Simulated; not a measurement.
# From HSE06 to G0W0: SnSe2/SnSe2 (1T multilayer), part 2 of 2

Aim: the quasiparticle gap of SnSe2/SnSe2 (1T multilayer), starting from HSE06.

HSE06, then G0W0 on it, plane waves, PAW. Known limits of the many-body steps: not at the basis limit; coarse mesh for a sheet; no spin-orbit coupling.

So far. Step 2 (HSE06 levels on the mesh and at the corners of the zone): The gap is indirect, with the least direct gap 0.30 eV higher.

In doubt: masses and optical values from hybrid runs of this build are listed as unsure, which bears on the screening that GW takes from such a start.

**3. G0W0 on the 6×6×1 mesh**

G0W0 replaces the xc potential by the self-energy, built once from these orbitals. Only a window of levels is corrected, while the sums run over the empty bands that the input names. This step takes PAW set soft_1 files.

This step: G0W0 on HSE06, plane waves, PAW; PAW set soft_1.

Input file input.yaml:

```yaml
crystal:
  lattice:
    - [3.8393244952, 0.0, 0.0]
    - [-1.9196622476, 3.3249525462, 0.0]
    - [0.0, 0.0, 41.5]
  atoms:
    - { symbol: Sn, position: [0.0, 0.0, 0.4280748414] }
    - { symbol: Se, position: [0.3333333333, 0.6666666667, 0.4664791567] }
    - { symbol: Se, position: [0.6666666667, 0.3333333333, 0.3896829254] }
    - { symbol: Sn, position: [0.0, 0.0, 0.5719251586] }
    - { symbol: Se, position: [0.3333333333, 0.6666666667, 0.6103170746] }
    - { symbol: Se, position: [0.6666666667, 0.3333333333, 0.5335208433] }
  periodic: [true, true, false]
kpoints:
  mp_grid: { grid: [6, 6, 1] }
hamiltonian:
  xc: hse06
  pseudopotentials: { kind: paw, paw: { folder: soft_1 } }
scf:
  occupations: { method: fixed }
gw:
  n_empty_bands: 327
  ecut_chi: 42
  qp_bands: [v2, c2]
  qp_kpoints: band_edges
  screening: { model: contour_deformation }
```

On the command line:

```sh
$ dft run input.yaml --threads 3 --pin off --max-ram 92160MiB --backend cuda --events-out ev --progress --plain --runs-dir out --devices 1 --max-vram 13GiB
```

Numbers of over 12 decimals in the logs are rounded to 6 here.

Output:

```text
GPUs: using 1 of 1 available (devices: 1).
[...]
GPU FFT provider: cuFFT
GPU libraries: cuBLAS 13.8.2, cuFFT 12.4.0, cuSOLVER 12.3.4
Crystal: 6 atoms, lattice volume = 529.771 Å³
Basis set: ecut = 420 eV, 10339 PW (Γ)
Bands: 56, of which v1, the nominal top of the filled ones, is band 46 counted from 1 (45 counted from 0)
Symmetry: 12 space group operations
[...]
k-points: 7 of 36
[...]
GPU buffer pool allocated for 209952 grid points (all kernels)
[...]
SCF iter   8: F=-33926.888434 eV  HF=-33926.888437 eV  |F-HF|=3.34e-6  |Δ(HF+E_count)|=   2.63e-6  Δρ=4.83e-5  dr2=8.95e-6  ethr=3.63e-7  ⟨swp⟩=3.3  Hψ=919  notcnv=0
SCF 1 stopped early in 8 iterations: F = -33926.888434 eV  dr2 = 8.95e-6
[...]
GPU FFT provider: cuFFT
GPU libraries: cuBLAS 13.8.2, cuFFT 12.4.0, cuSOLVER 12.3.4
[...]
GPU buffer pool allocated for 209952 grid points (all kernels)
[...]
Frozen-core exchange: fock
SCF iter   1: F=—  HF=-33941.108818 eV  |F-HF|=—  |Δ(HF+E_count)|=         —  Δρ=2.80e-3  dr2=4.53e-2  ethr=9.73e-8  ⟨swp⟩=15.9  Hψ=2512  notcnv=0
[...]
SCF iter   6: F=-33941.105641 eV  HF=-33941.105651 eV  |F-HF|=1.02e-5  |Δ(HF+E_count)|=   4.08e-4  Δρ=5.85e-5  dr2=1.82e-5  ethr=1.12e-8  ⟨swp⟩=5.3  Hψ=1563  notcnv=0
SCF 2 stopped early in 6 iterations: F = -33941.105641 eV  dr2 = 1.82e-5
hybrid outer 1: dexx = +2.785e-2 eV, tail = 3.32e-4 eV
GPU FFT provider: cuFFT
GPU libraries: cuBLAS 13.8.2, cuFFT 12.4.0, cuSOLVER 12.3.4
GPU buffer pool allocated for 209952 grid points (all kernels)
[...]
Frozen-core exchange: fock
SCF iter   1: F=—  HF=-33941.105763 eV  |F-HF|=—  |Δ(HF+E_count)|=         —  Δρ=2.75e-5  dr2=2.98e-6  ethr=1.81e-6  ⟨swp⟩=2.7  Hψ=874  notcnv=0
[...]
SCF iter   5: F=-33941.105770 eV  HF=-33941.105770 eV  |F-HF|=4.24e-8  |Δ(HF+E_count)|=   1.04e-7  Δρ=2.27e-6  dr2=2.50e-8  ethr=5.71e-11  ⟨swp⟩=4.3  Hψ=1271  notcnv=0
SCF 3 converged in 5 iterations: F = -33941.105770 eV  dr2 = 2.50e-8
[...]
NSCF: frozen V_eff on 7 k-points
Exchange-term sweep: 0 of 7 (spin, k) points
Exchange-term sweep: 1 of 7 (spin, k) points
Exchange-term sweep: 2 of 7 (spin, k) points
Exchange-term sweep: 3 of 7 (spin, k) points
Exchange-term sweep: 4 of 7 (spin, k) points
Exchange-term sweep: 5 of 7 (spin, k) points
Exchange-term sweep: 6 of 7 (spin, k) points
Exchange-term sweep: 7 of 7 (spin, k) points
G₀W₀ screening: q 1/7
[... further progress lines ...]
[...]
Free energy (F): -33941.105770 eV
Frozen-core exchange: fock
[...]
Internal energy: -33941.105770 eV  (E = F + TS)
E sigma→0 (E₀):  -33941.105770 eV
Fermi energy:    -6.477675 eV
[...]
--- Band table (eV; the first three rows and the last of 7) ---
  k-point 0: bands = [... 42 lower, -6.7217, -6.7217, -6.5876, -6.5876, -4.5032, -3.5914, -2.6621, -2.5557]
  k-point 1: bands = [... 42 lower, -7.7448, -6.7807, -6.6984, -6.4777, -3.7503, -3.4140, -1.9223, -1.5329]
  k-point 2: bands = [... 42 lower, -7.6376, -7.0421, -6.9732, -6.6546, -4.7462, -4.3299, -1.6126, -1.3797]
  k-point 6: bands = [... 42 lower, -7.9449, -7.9449, -7.0714, -7.0714, -4.4573, -3.6192, -0.7909, -0.7909]
  the weakly bound empty levels are not read free of the cell's end (exact_exchange)
  guard bands above this table: 6 of the run's 56 bands. The solve was not asked for them (output.publish_guard_bands: true or output.eigenvalues: true publishes all)
--- G₀W₀: contour deformation, 6 samples at zero and on the imaginary axis and 2 off it, 36 q-points, 327 empty bands' worth ---
  eigenvalues of the whole cell's RPA ε∞ on this k-mesh (on a slab, of 1 + 4πα/V) = 1.2447, 3.4519, 3.4519; static W/v taken at q = 0 is 0.453242
  gw.qp_kpoints: band_edges: 6 of 7 stored k-points solved, in 1 pass; an edge of the gap read off the rows below is read off those points alone
    valence top: of the k-points left out ik 5 came nearest to being solved in a further pass, in band 46 (counted from 1, as in the quasiparticle table): it holds the edge there only if its correction is more favourable than any solved in that band by at least 0.505 eV; those differ by 0.048 eV
    conduction bottom: of the k-points left out ik 5 came nearest to being solved in a further pass, in band 47 (counted from 1, as in the quasiparticle table): it holds the edge there only if its correction is more favourable than any solved in that band by at least 0.884 eV; those differ by 0.105 eV
    ik  band        ε_KS         Σx   Σc(E_QP)       V_xc       Z   E_QP_lin       E_QP  E_QP is
     0    45     -6.5876   -17.4734     1.7351   -15.9490  0.7616    -6.3778    -6.3770  root
     0    46     -6.5876   -17.4734     1.7351   -15.9490  0.7616    -6.3778    -6.3770  root
     0    47     -4.5032   -11.3765    -2.5423   -14.5678  0.7946    -3.8473    -3.8542  root
     0    48     -3.5914   -11.4042    -2.7490   -14.8614  0.7838    -2.8719    -2.8832  root
     1    45     -6.6984   -17.3830     1.8169   -15.7640  0.7578    -6.5014    -6.5006  root
     1    46     -6.4777   -17.4943     1.7419   -15.9669  0.7628    -6.2640    -6.2631  root
     1    47     -3.7503   -11.3705    -2.7589   -14.8360  0.7763    -3.0318    -3.0438  root
     1    48     -3.4140   -11.6698    -2.8590   -15.2628  0.7699    -2.6656    -2.6801  root
     2    45     -6.9732   -17.2445     1.8987   -15.5187  0.7528    -6.8011    -6.8004  root
     2    46     -6.6546   -17.4134     1.7937   -15.8158  0.7599    -6.4592    -6.4584  root
     2    47     -4.7462   -10.7825    -2.5457   -13.9696  0.7833    -4.0977    -4.1049  root
     2    48     -4.3299   -10.4443    -2.7640   -13.8483  0.7808    -3.6814    -3.6900  root
     3    45     -7.1236   -17.2033     1.9440   -15.4239  0.7497    -6.9597    -6.9590  root
     3    46     -6.7745   -17.3803     1.8256   -15.7434  0.7580    -6.5866    -6.5858  root
     3    47     -5.1846   -10.5566    -2.4801   -13.6493  0.7852    -4.5660    -4.5720  root
     3    48     -4.8646   -10.8128    -2.4815   -13.9265  0.7837    -4.2256    -4.2324  root
     4    45     -7.1802   -16.9647     2.0206   -15.0921  0.7521    -7.0328    -7.0323  root
     4    46     -6.6126   -17.3327     1.8458   -15.6852  0.7606    -6.4151    -6.4143  root
     4    47     -3.6828   -11.3646    -2.8391   -14.9208  0.7684    -2.9521    -2.9657  root
     4    48     -3.6650   -11.6958    -2.7696   -15.1997  0.7684    -2.9162    -2.9308  root
     6    45     -7.0714   -17.0827     1.9648   -15.2841  0.7529    -6.9058    -6.9051  root
     6    46     -7.0714   -17.0827     1.9648   -15.2841  0.7529    -6.9058    -6.9051  root
     6    47     -4.4573   -10.5079    -2.6365   -13.7781  0.7795    -3.8160    -3.8236  root
     6    48     -3.6192   -11.1592    -2.9394   -14.8047  0.7629    -2.8974    -2.9132  root
```

Run time: 90 s. Hardware: 1 × NVIDIA H100 80GB HBM3 (shared by 6 runs) with 3 threads of AMD EPYC 7R13 (Zen 3), shared host; peak memory 2.6 GiB.

This step gave:

| Quantity | Value |
| --- | --- |
| bands summed | 373 |
| plane waves in the screening matrix | 307 |
| q-points in the mesh | 36 |
| G0W0 gap on the mesh | 1.691 eV |
| k of the valence top | 0, 0.1667, 0 |
| k of the conduction bottom | 0, -0.5, 0 |
| starting gap on the mesh | 1.293 eV |
| Z at the valence top | 0.7628 |
| Z at the conduction bottom | 0.7852 |
| least direct G0W0 gap on the computed points | 2.014 eV |

The gap on the mesh goes from 1.29 eV to 1.69 eV, a correction of +0.40 eV. Between the two edge states, bare exchange in place of the xc potential would open the gap by 4.62 eV, and correlation takes back 4.22 eV.

Limits: finite bands, cutoff and mesh; coarse mesh for a sheet; no spin-orbit coupling. v1 is the top filled band, c1 the lowest empty one. The levels before and after the correction (eV, zero at the valence-band top of each column):

|  | conduction bottom | valence top |
| --- | --- | --- |
| HSE06 | 1.29 | 0.00 |
| G0W0 | 1.69 | 0.00 |

|  | level | occupation | energy (eV) |
| --- | --- | --- | --- |
| HSE06 | (0 0.167 0) v2 | 2 | -0.221 |
| HSE06 | (0 0.167 0) v1 | 2 | 0.000 |
| HSE06 | (0 0.167 0) c1 | 0 | 2.727 |
| HSE06 | (0 0.167 0) c2 | 0 | 3.064 |
| HSE06 | (0 -0.5 0) v2 | 2 | -0.646 |
| HSE06 | (0 -0.5 0) v1 | 2 | -0.297 |
| HSE06 | (0 -0.5 0) c1 | 0 | 1.293 |
| HSE06 | (0 -0.5 0) c2 | 0 | 1.613 |
| G0W0 | (0 0.167 0) v2 | 2 | -0.237 |
| G0W0 | (0 0.167 0) v1 | 2 | 0.000 |
| G0W0 | (0 0.167 0) c1 | 0 | 3.219 |
| G0W0 | (0 0.167 0) c2 | 0 | 3.583 |
| G0W0 | (0 -0.5 0) v2 | 2 | -0.696 |
| G0W0 | (0 -0.5 0) v1 | 2 | -0.323 |
| G0W0 | (0 -0.5 0) c1 | 0 | 1.691 |
| G0W0 | (0 -0.5 0) c2 | 0 | 2.031 |

The parts of the quasiparticle energy at the two band edges (eV; QP = start + Σx + Σc − Vxc):

| run | edge | start | Σx | Σc | Vxc | Z | QP |
| --- | --- | --- | --- | --- | --- | --- | --- |
| G0W0 | valence top | -6.48 | -17.49 | 1.74 | -15.97 | 0.76 | -6.26 |
| G0W0 | conduction bottom | -5.18 | -10.56 | -2.48 | -13.65 | 0.79 | -4.57 |

For a hybrid start, Vxc holds its share of exact exchange.

**4. Summary of results**

- HSE06 gap: 1.29 eV, indirect
- G0W0 gap on the mesh: 1.69 eV, from k = (0.000, 0.167, 0.000) to k = (0.000, -0.500, 0.000)
- GW settings: 6×6×1 mesh, 327 empty bands, screening to 42 eV, PAW set soft_1 files
- known limits: not at the basis limit; coarse mesh for a sheet; no spin-orbit coupling

**Reading.** The correction moves the gap on the mesh from 1.29 eV to 1.69 eV (+0.40 eV): the valence edge shifts by +0.21 eV and the conduction edge by +0.61 eV on the run's own scale; in a sheet such absolute shifts are far from their band limit. Z is 0.76 and 0.79 at the edges, as usual for well-defined quasiparticles. Bands and cutoff are finite, so the gap is not at the basis limit. The miss can reach some tenths of an eV and take either sign; the mesh is an error of its own. The mesh in the plane is coarse for a sheet; gap and any exciton binding can still move on denser ones. The many-body steps are scalar-relativistic: spin-orbit coupling is not in them.

[Paths, hosts, dates, memory and timing lines, banners, echoed tables and standing remarks are left out of the program output.]

[Logs are printed without paths, hosts, clocks, repeated set-up lines and the standing remarks that a program may print on its own settings, such as how far it seeks lower states.]

[Runs of the session that timed out or met a known fault of the program may be left out.]

[Cells called generated may have been cut or substituted from an entry of the Crystallography Open Database or the Materials Project.]

[Hosts, paths, dates, database ids (printed as entryN), source tags and the programs' standing remarks are cut or masked in the printed files.]
